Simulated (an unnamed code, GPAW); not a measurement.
## A Li chain with an Au atom bridging one bond: relaxation, then transmission at several levels

How well does a Li chain with an Au atom bridging one bond conduct once its atoms have relaxed, and how much do cheaper levels lose?

Calculated with GPAW 26.7.0 and the unnamed code; unnamed-code plane waves; relaxation of the junction with the lead ends held; PAW set soft_1, in the first sound run; inputs show where later runs differ.

## 1. The structure

The cell holds 13 atoms: 12 Li and 1 Au. Its edges and angles: a = 9.000 Å, b = 9.000 Å, c = 35.600 Å, α = 90.0°, β = 90.0°, γ = 90.0°. Regions: left lead, 6 atoms (6 Li); channel, 1 atom (1 Au); right lead, 6 atoms (6 Li). Vacuum lies along a and b. The structure is stacked along c, and the current runs across the ab planes.

## 2. Relaxing the atoms

Transmission follows bond lengths closely, so the atoms between the held lead ends are relaxed first, from a slightly shaken start that lets symmetry break.

Input file input.yaml:

```yaml
crystal:
  lattice:
    - [9.0, 0.0, 0.0]
    - [0.0, 9.0, 0.0]
    - [0.0, 0.0, 35.6]
  atoms:
    - { symbol: Li, position: [0.5, 0.5, 0.0414325843] }
    - { symbol: Li, position: [0.5, 0.5, 0.1242977528] }
    - { symbol: Li, position: [0.5, 0.5, 0.2071629213] }
    - { symbol: Li, position: [0.5, 0.5, 0.2900280899] }
    - { symbol: Li, position: [0.5060891885, 0.4897388936, 0.3737006157] }
    - { symbol: Li, position: [0.5002321241, 0.5043941667, 0.4560833954] }
    - { symbol: Au, position: [0.7407561651, 0.5001058125, 0.4995649752] }
    - { symbol: Li, position: [0.5019349497, 0.5014403562, 0.5439408657] }
    - { symbol: Li, position: [0.4991756539, 0.5023981356, 0.6277002663] }
    - { symbol: Li, position: [0.5, 0.5, 0.7099719101] }
    - { symbol: Li, position: [0.5, 0.5, 0.7928370787] }
    - { symbol: Li, position: [0.5, 0.5, 0.8757022472] }
    - { symbol: Li, position: [0.5, 0.5, 0.9585674157] }
kpoints:
  mp_grid: { grid: [1, 1, 2] }
hamiltonian:
  xc: pbe
  pseudopotentials: { kind: paw, paw: { folder: soft_1 } }
scf:
  occupations: { method: fermi_dirac, width: 0.1 }
relax:
  f_tol: 0.03
  max_steps: 80
  constraints: [{ sites: [0, 1, 2, 3, 9, 10, 11, 12] }]
```

Started as:

```sh
$ dft run input.yaml --threads 4 --pin off --max-ram 8192MiB --backend cpu --events-out ev --progress --plain --runs-dir out
```

Numbers of over 12 decimals in the logs are rounded to 6 here.

What it wrote:

```text
Engine: dft, aarch64-unknown-linux-gnu
Pseudopotentials: kind: paw
Pseudopotential: Li, paw, valence charge 3, recommended cutoff 420 eV (normal), soft_1/Li.paw
Pseudopotential: Au, paw, valence charge 19, recommended cutoff 420 eV (normal), soft_1/Au.paw
Functional definition: PBE
  parameter kappa = 0.804
  parameter beta = 0.066725
  exchange = pbe_x(kappa = kappa, mu = beta*pi^2/3)
  correlation = pbe_c(beta = beta)
Crystal: 13 atoms, lattice volume = 2883.600 Å³
Basis set: ecut = 420 eV, 56259 PW (Γ), exchange–correlation on 128×128×480 points (8 copies of the dense FFT grid, shifted against one another)
Bands: 41, of which v1, the nominal top of the filled ones, is band 28 counted from 1 (27 counted from 0)
Symmetry: 1 space group operations
Space group: P1 (ITA 1), of the structure as read, at distance tolerance 1.4e-4 Å
k-points: 2
Non-local potential: Li, projectors of the file, l = 0: 3, l = 1: 2, l = 2: 1
Non-local potential: Au, projectors of the file, l = 0: 3, l = 1: 2, l = 2: 2, l = 3: 1
PAW form: soft (Blöchl's): semilocal exchange-correlation on the pseudo side does not see the compensation charge
PAW one-centre angular grid: Li, 110 points (default); XC on 96 Gauss nodes
PAW one-centre angular grid: Au, 590 points (default); XC on 64 Gauss nodes
Initial density: superposition of atomic densities (neutral atoms: chi_scale 0, normalization atom)
Initial wavefunctions: pseudopotential atomic-orbital guess
Functional: x = pbe(κ = 0.804, μ = 0.219515), c = pbe(β = 0.066725)
SCF iter   1: F=—  HF=-15595.571037 eV  |F-HF|=—  |Δ(HF+E_count)|=         —  Δρ=4.63e-3  dr2=1.71e0  ethr=3.10e-3  ⟨swp⟩=20.0  Hψ=666  notcnv=0
preconditioner: auto → LDOS  [metal: Δε(μ)=0.058 eV  Ē_g=3.339 eV  σ=0.100 eV  W_gap=0.14  n_scr=122 (ndim 8)  ℏωp=3.3 eV  f_vac=0.538  D(μ)=8.90/eV (n_scr^D=20)  β→1.0]
SCF iter   2: F=—  HF=-15595.522675 eV  |F-HF|=—  |Δ(HF+E_count)|=   4.84e-2  Δρ=4.67e-3  dr2=1.93e0  ethr=3.10e-3  ⟨swp⟩=3.0  Hψ=192  notcnv=0
SCF iter   3: F=—  HF=-15595.183508 eV  |F-HF|=—  |Δ(HF+E_count)|=   3.39e-1  Δρ=1.75e-3  dr2=2.65e-1  ethr=3.10e-3  ⟨swp⟩=2.5  Hψ=178  notcnv=0
SCF iter   4: F=—  HF=-15595.152430 eV  |F-HF|=—  |Δ(HF+E_count)|=   3.11e-2  Δρ=4.91e-4  dr2=3.05e-2  ethr=4.82e-4  ⟨swp⟩=2.0  Hψ=131  notcnv=0
SCF iter   5: F=—  HF=-15595.158984 eV  |F-HF|=—  |Δ(HF+E_count)|=   6.55e-3  Δρ=5.92e-4  dr2=1.61e-2  ethr=5.55e-5  ⟨swp⟩=2.0  Hψ=106  notcnv=0
SCF iter   6: F=—  HF=-15595.156381 eV  |F-HF|=—  |Δ(HF+E_count)|=   2.60e-3  Δρ=1.22e-4  dr2=1.20e-3  ethr=2.92e-5  ⟨swp⟩=2.0  Hψ=124  notcnv=0
SCF iter   7: F=—  HF=-15595.156628 eV  |F-HF|=—  |Δ(HF+E_count)|=   2.47e-4  Δρ=7.04e-5  dr2=5.85e-4  ethr=2.19e-6  ⟨swp⟩=2.0  Hψ=122  notcnv=0
SCF iter   8: F=—  HF=-15595.156683 eV  |F-HF|=—  |Δ(HF+E_count)|=   5.51e-5  Δρ=3.74e-5  dr2=1.69e-4  ethr=1.06e-6  ⟨swp⟩=2.0  Hψ=98  notcnv=0
SCF iter   9: F=-15595.156693 eV  HF=-15595.156694 eV  |F-HF|=1.60e-6  |Δ(HF+E_count)|=   1.15e-5  Δρ=9.42e-6  dr2=7.94e-6  ethr=4.09e-8  ⟨swp⟩=3.5  Hψ=272  notcnv=0
SCF 1 converged in 9 iterations: F = -15595.156693 eV  dr2 = 7.94e-6
  greatest PAW one-centre occupation: 1.000 electrons in one spin orbital (limit 2), on the Au atom at site 6 (counted from 0), in its partial waves of l = 0
relax step   1: F+E_penalty+E_count = -15595.15669261 eV  Δ(F+E_penalty+E_count) = +0.000e0 eV  max|allowed force component| = 1.090e0 eV/Å  Δτ_max = 0.0000 Å  (9 SCF iters, dr2 threshold 2.25e-5 eV, accepted)
Initial density: handed on by an earlier stage of this run
Initial wavefunctions: those handed on with the density
iter 1 solved again at ethr=2.69e-4 eV; its pass at ethr=3.10e-3 eV (dr2=1.48e-1 eV) is discarded
SCF iter   1: F=—  HF=-15595.420830 eV  |F-HF|=—  |Δ(HF+E_count)|=         —  Δρ=1.79e-3  dr2=1.52e-1  ethr=2.69e-4  ⟨swp⟩=1.0  Hψ=296  notcnv=0
preconditioner: auto → LDOS  [metal: Δε(μ)=0.052 eV  Ē_g=3.045 eV  σ=0.100 eV  W_gap=0.13  n_scr=122 (ndim 8)  ℏωp=3.3 eV  f_vac=0.601  D(μ)=8.68/eV (n_scr^D=20)  β→1.0]
SCF iter   2: F=—  HF=-15595.455722 eV  |F-HF|=—  |Δ(HF+E_count)|=   3.49e-2  Δρ=2.26e-3  dr2=3.02e-1  ethr=2.69e-4  ⟨swp⟩=3.0  Hψ=194  notcnv=0
SCF iter   3: F=—  HF=-15595.387849 eV  |F-HF|=—  |Δ(HF+E_count)|=   6.79e-2  Δρ=4.57e-4  dr2=1.19e-2  ethr=2.69e-4  ⟨swp⟩=2.0  Hψ=122  notcnv=0
SCF iter   4: F=—  HF=-15595.385583 eV  |F-HF|=—  |Δ(HF+E_count)|=   2.27e-3  Δρ=4.95e-5  dr2=3.46e-4  ethr=2.17e-5  ⟨swp⟩=2.0  Hψ=99  notcnv=0
SCF iter   5: F=—  HF=-15595.385625 eV  |F-HF|=—  |Δ(HF+E_count)|=   4.18e-5  Δρ=3.19e-5  dr2=1.67e-4  ethr=6.30e-7  ⟨swp⟩=2.0  Hψ=109  notcnv=0
SCF iter   6: F=-15595.385612 eV  HF=-15595.385638 eV  |F-HF|=2.65e-5  |Δ(HF+E_count)|=   1.36e-5  Δρ=2.11e-5  dr2=3.82e-5  ethr=1.35e-7  ⟨swp⟩=4.0  Hψ=275  notcnv=0
SCF 2 converged in 6 iterations: F = -15595.385612 eV  dr2 = 3.82e-5
relax step   2: F+E_penalty+E_count = -15595.38561194 eV  Δ(F+E_penalty+E_count) = -2.289e-1 eV  max|allowed force component| = 3.744e-1 eV/Å  Δτ_max = 0.1901 Å  (6 SCF iters, dr2 threshold 7.42e-5 eV, accepted)
iter 1 solved again at ethr=7.10e-5 eV; its pass at ethr=3.10e-3 eV (dr2=3.90e-2 eV) is discarded
SCF iter   1: F=—  HF=-15595.438834 eV  |F-HF|=—  |Δ(HF+E_count)|=         —  Δρ=8.35e-4  dr2=2.34e-2  ethr=7.10e-5  ⟨swp⟩=1.0  Hψ=307  notcnv=0
preconditioner: auto → LDOS  [metal: Δε(μ)=0.060 eV  Ē_g=3.203 eV  σ=0.100 eV  W_gap=0.15  n_scr=122 (ndim 8)  ℏωp=3.3 eV  f_vac=0.605  D(μ)=8.40/eV (n_scr^D=20)  β→1.0]
SCF iter   2: F=—  HF=-15595.446286 eV  |F-HF|=—  |Δ(HF+E_count)|=   7.45e-3  Δρ=5.27e-4  dr2=1.41e-2  ethr=4.25e-5  ⟨swp⟩=2.0  Hψ=150  notcnv=0
SCF iter   3: F=—  HF=-15595.444848 eV  |F-HF|=—  |Δ(HF+E_count)|=   1.44e-3  Δρ=3.13e-4  dr2=4.38e-3  ethr=2.56e-5  ⟨swp⟩=2.0  Hψ=124  notcnv=0
SCF iter   4: F=—  HF=-15595.444440 eV  |F-HF|=—  |Δ(HF+E_count)|=   4.09e-4  Δρ=9.02e-5  dr2=7.81e-4  ethr=7.97e-6  ⟨swp⟩=2.0  Hψ=110  notcnv=0
SCF iter   5: F=—  HF=-15595.444568 eV  |F-HF|=—  |Δ(HF+E_count)|=   1.29e-4  Δρ=7.18e-5  dr2=2.92e-4  ethr=1.42e-6  ⟨swp⟩=2.0  Hψ=106  notcnv=0
SCF iter   6: F=—  HF=-15595.444597 eV  |F-HF|=—  |Δ(HF+E_count)|=   2.86e-5  Δρ=2.33e-5  dr2=3.76e-5  ethr=5.31e-7  ⟨swp⟩=2.0  Hψ=106  notcnv=0
SCF iter   7: F=-15595.444611 eV  HF=-15595.444607 eV  |F-HF|=3.82e-6  |Δ(HF+E_count)|=   1.01e-5  Δρ=8.67e-6  dr2=5.48e-6  ethr=1.59e-8  ⟨swp⟩=3.0  Hψ=271  notcnv=0
SCF 3 converged in 7 iterations: F = -15595.444611 eV  dr2 = 5.48e-6
relax step   3: F+E_penalty+E_count = -15595.44461065 eV  Δ(F+E_penalty+E_count) = -5.900e-2 eV  max|allowed force component| = 4.067e-2 eV/Å  Δτ_max = 0.1944 Å  (7 SCF iters, dr2 threshold 8.76e-6 eV, accepted)
[... from here on, the SCF cycles and remarks between the steps are left out ...]
relax step   4: F+E_penalty+E_count = -15595.47961544 eV  Δ(F+E_penalty+E_count) = -3.500e-2 eV  max|allowed force component| = 9.167e-2 eV/Å  Δτ_max = 0.1960 Å  (10 SCF iters, accepted)
relax step   5: F+E_penalty+E_count = -15595.52673043 eV  Δ(F+E_penalty+E_count) = -4.711e-2 eV  max|allowed force component| = 1.205e-1 eV/Å  Δτ_max = 0.1943 Å  (10 SCF iters, accepted)
relax step   6: F+E_penalty+E_count = -15595.57981042 eV  Δ(F+E_penalty+E_count) = -5.308e-2 eV  max|allowed force component| = 1.215e-1 eV/Å  Δτ_max = 0.1927 Å  (7 SCF iters, dr2 threshold 1.45e-5 eV, accepted)
relax step   7: F+E_penalty+E_count = -15595.63429884 eV  Δ(F+E_penalty+E_count) = -5.449e-2 eV  max|allowed force component| = 1.056e-1 eV/Å  Δτ_max = 0.1945 Å  (7 SCF iters, dr2 threshold 1.48e-5 eV, accepted)
relax step   8: F+E_penalty+E_count = -15595.67745826 eV  Δ(F+E_penalty+E_count) = -4.316e-2 eV  max|allowed force component| = 6.804e-2 eV/Å  Δτ_max = 0.1949 Å  (7 SCF iters, dr2 threshold 8.43e-6 eV, accepted)
relax step   9: F+E_penalty+E_count = -15595.70684472 eV  Δ(F+E_penalty+E_count) = -2.939e-2 eV  max|allowed force component| = 4.493e-2 eV/Å  Δτ_max = 0.2000 Å  (8 SCF iters, dr2 threshold 1.92e-6 eV, accepted)
relax step  10: F+E_penalty+E_count = -15595.72477404 eV  Δ(F+E_penalty+E_count) = -1.793e-2 eV  max|allowed force component| = 3.230e-2 eV/Å  Δτ_max = 0.1945 Å  (10 SCF iters, accepted)
relax step  11: F+E_penalty+E_count = -15595.73546866 eV  Δ(F+E_penalty+E_count) = -1.069e-2 eV  max|allowed force component| = 3.494e-2 eV/Å  Δτ_max = 0.1942 Å  (10 SCF iters, accepted)
relax step  12: F+E_penalty+E_count = -15595.74333638 eV  Δ(F+E_penalty+E_count) = -7.868e-3 eV  max|allowed force component| = 2.912e-2 eV/Å  Δτ_max = 0.1948 Å  (10 SCF iters, accepted)
relax step  13: F+E_penalty+E_count = -15595.74925493 eV  Δ(F+E_penalty+E_count) = -5.919e-3 eV  max|allowed force component| = 1.471e-2 eV/Å  Δτ_max = 0.1933 Å  (10 SCF iters, accepted)
relax step  14: F+E_penalty+E_count = -15595.75378620 eV  Δ(F+E_penalty+E_count) = -4.531e-3 eV  max|allowed force component| = 2.936e-2 eV/Å  Δτ_max = 0.1934 Å  (10 SCF iters, accepted)
SCF iter   1: F=—  HF=-15595.764781 eV  |F-HF|=—  |Δ(HF+E_count)|=         —  Δρ=1.59e-3  dr2=5.46e-2  ethr=7.19e-4  ⟨swp⟩=5.0  Hψ=224  notcnv=0
preconditioner: auto → LDOS  [metal: Δε(μ)=0.038 eV  Ē_g=3.128 eV  σ=0.100 eV  W_gap=0.10  n_scr=122 (ndim 8)  ℏωp=3.3 eV  f_vac=0.593  D(μ)=7.67/eV (n_scr^D=6)  β→1.0]
SCF iter   2: F=—  HF=-15595.771068 eV  |F-HF|=—  |Δ(HF+E_count)|=   6.29e-3  Δρ=1.09e-3  dr2=5.50e-2  ethr=9.93e-5  ⟨swp⟩=2.5  Hψ=166  notcnv=0
SCF iter   3: F=—  HF=-15595.759165 eV  |F-HF|=—  |Δ(HF+E_count)|=   1.19e-2  Δρ=5.04e-4  dr2=1.04e-2  ethr=9.93e-5  ⟨swp⟩=2.0  Hψ=124  notcnv=0
SCF iter   4: F=—  HF=-15595.756878 eV  |F-HF|=—  |Δ(HF+E_count)|=   2.29e-3  Δρ=9.17e-5  dr2=5.81e-4  ethr=1.88e-5  ⟨swp⟩=2.0  Hψ=110  notcnv=0
SCF iter   5: F=—  HF=-15595.756937 eV  |F-HF|=—  |Δ(HF+E_count)|=   5.92e-5  Δρ=5.89e-5  dr2=2.75e-4  ethr=1.06e-6  ⟨swp⟩=2.0  Hψ=122  notcnv=0
SCF iter   6: F=—  HF=-15595.756930 eV  |F-HF|=—  |Δ(HF+E_count)|=   6.69e-6  Δρ=1.73e-5  dr2=2.06e-5  ethr=5.01e-7  ⟨swp⟩=2.0  Hψ=94  notcnv=0
SCF iter   7: F=—  HF=-15595.757013 eV  |F-HF|=—  |Δ(HF+E_count)|=   8.21e-5  Δρ=7.47e-6  dr2=3.98e-6  ethr=3.74e-8  ⟨swp⟩=2.5  Hψ=103  notcnv=0
SCF iter   8: F=—  HF=-15595.757015 eV  |F-HF|=—  |Δ(HF+E_count)|=   2.85e-6  Δρ=2.84e-6  dr2=7.90e-7  ethr=7.23e-9  ⟨swp⟩=2.0  Hψ=127  notcnv=0
SCF iter   9: F=-15595.757015 eV  HF=-15595.757015 eV  |F-HF|=3.36e-9  |Δ(HF+E_count)|=   9.28e-8  Δρ=1.08e-6  dr2=9.46e-8  ethr=1.82e-10  ⟨swp⟩=4.5  Hψ=311  notcnv=0
SCF 15 converged in 9 iterations: F = -15595.757015 eV  dr2 = 9.46e-8
relax step  15: F+E_penalty+E_count = -15595.75701530 eV  Δ(F+E_penalty+E_count) = -3.229e-3 eV  max|allowed force component| = 1.397e-2 eV/Å  Δτ_max = 0.1931 Å  (9 SCF iters, accepted)
SCF converged after 9 iterations
Free energy (F): -15595.757015 eV
Harris-Foulkes:  -15595.757015 eV  (|F-HF|=3.36e-9)
Internal energy: -15595.505451 eV  (E = F + TS)
E sigma→0 (E₀):  -15595.631233 eV
Entropy (-TS):   -0.251564 eV (-19.351 meV/atom)
Fermi energy:    -2.642064 eV
--- Per-component energies (eV) ---
  E_band       = -1887.060325
  E_kinetic    = 753.568423
  E_local      = -10113.228250  (includes V_loc(G=0)·N_el)
  E_nonlocal   = -143.157404
  E_hartree    = 4293.614643
  E_xc         = -298.492370
  E_vxc        = -367.699798  (∫ρ·V_xc dr)
  E_paw        = -10019.114632  (= ΣΔE_a)
  E_vpaw       = -603.774258  (= ΣTr[D̂ρ^β])
  E_aug_tail   = 0.004686  (compensation charges beyond the density's cutoff)
  E_ewald      = -68.700548
  E_smearing   = -0.251564  (= −TS)
  E_closure    = 0.000000  (closes the sum)
  Σ components = -15595.757015   (vs F -15595.757015, Δ=0.00e0)
--- Forces (eV/Å), atoms counted from 1 ---
  atom   1  Li    -0.00011771    -0.00009412     0.00690608
  atom   2  Li     0.00199684     0.00470644    -0.00896364
  atom   3  Li    -0.01250233    -0.02781265     0.02184214
  atom   4  Li     0.01446915     0.02697987     0.18873303
  atom   5  Li    -0.00153097     0.00255725     0.00615493
  atom   6  Li    -0.01208480    -0.00487776    -0.00716325
  atom   7  Au     0.01396591     0.00603267     0.01343588
  atom   8  Li    -0.01170892    -0.00202640     0.01188040
  atom   9  Li     0.00199167    -0.00137798     0.00641976
  atom  10  Li     0.03360386    -0.00695927    -0.22173758
  atom  11  Li    -0.03378387     0.00334024    -0.01797524
  atom  12  Li     0.00588173    -0.00042366     0.00710683
  atom  13  Li    -0.00019340    -0.00006737    -0.00660160
  max |Σ_I F_I| component: 3.77e-5 eV/Å
--- Relaxed structure (15 steps of the walk, 15 accepted, 0 SCFs on fresh bases) ---
  F+E_penalty+E_count = -15595.75701530 eV   max|allowed force component| = 1.397e-2 eV/Å
  atoms:
    - { symbol: Li, position: [0.5, 0.5, 0.041433] }
    - { symbol: Li, position: [0.5, 0.5, 0.124298] }
    - { symbol: Li, position: [0.5, 0.5, 0.207163] }
    - { symbol: Li, position: [0.5, 0.5, 0.2900280899] }
    - { symbol: Li, position: [0.425641, 0.326608, 0.363369] }
    - { symbol: Li, position: [0.498732, 0.465026, 0.444633] }
    - { symbol: Au, position: [0.603786, 0.521618, 0.507539] }
    - { symbol: Li, position: [0.482481, 0.496224, 0.570175] }
    - { symbol: Li, position: [0.284770, 0.518157, 0.643435] }
    - { symbol: Li, position: [0.5, 0.5, 0.709972] }
    - { symbol: Li, position: [0.5, 0.5, 0.7928370787] }
    - { symbol: Li, position: [0.5, 0.5, 0.875702] }
    - { symbol: Li, position: [0.5, 0.5, 0.958567] }
```

Run time: 68 s. Hardware: 4 threads of Arm Neoverse V1, shared host; peak memory 2.2 GiB; 4.3 min of CPU time.

Step by step:

| step | energy less that of the first step (eV) | largest force component (eV/Å) |
| --- | --- | --- |
| 1 | 0.0000 | 1.0900 |
| 2 | -0.2289 | 0.3744 |
| 3 | -0.2879 | 0.0407 |
| 4 | -0.3229 | 0.0917 |
| 5 | -0.3700 | 0.1205 |
| 6 | -0.4231 | 0.1215 |
| 7 | -0.4776 | 0.1056 |
| 8 | -0.5208 | 0.0680 |
| 9 | -0.5502 | 0.0449 |
| 10 | -0.5681 | 0.0323 |
| 11 | -0.5788 | 0.0349 |
| 12 | -0.5866 | 0.0291 |
| 13 | -0.5926 | 0.0147 |
| 14 | -0.5971 | 0.0294 |
| 15 | -0.6003 | 0.0140 |

The atoms that moved most (Å):

| atom | dx | dy | dz | length |
| --- | --- | --- | --- | --- |
| Li9 | -1.930 | 0.142 | 0.560 | 2.014 |
| Li5 | -0.724 | -1.468 | -0.368 | 1.678 |
| Au7 | -1.233 | 0.194 | 0.284 | 1.280 |
| Li8 | -0.175 | -0.047 | 0.934 | 0.951 |
| Li6 | -0.014 | -0.354 | -0.408 | 0.540 |

Numbers from this step:

- free energy: -15595.7570 eV
- smearing term TS: 0.2516 eV
- symmetry operations: 1

The relaxation lowered the energy of the cell by 0.600 eV.

(Part 1 of 4 ends here.)

[Logs are printed without paths, hosts, clocks, repeated set-up lines and the standing remarks that a program may print on its own settings, such as how far it seeks lower states.]

[Hosts, paths, dates, database ids (printed as entryN), source tags and the programs' standing remarks are cut or masked in the printed files.]
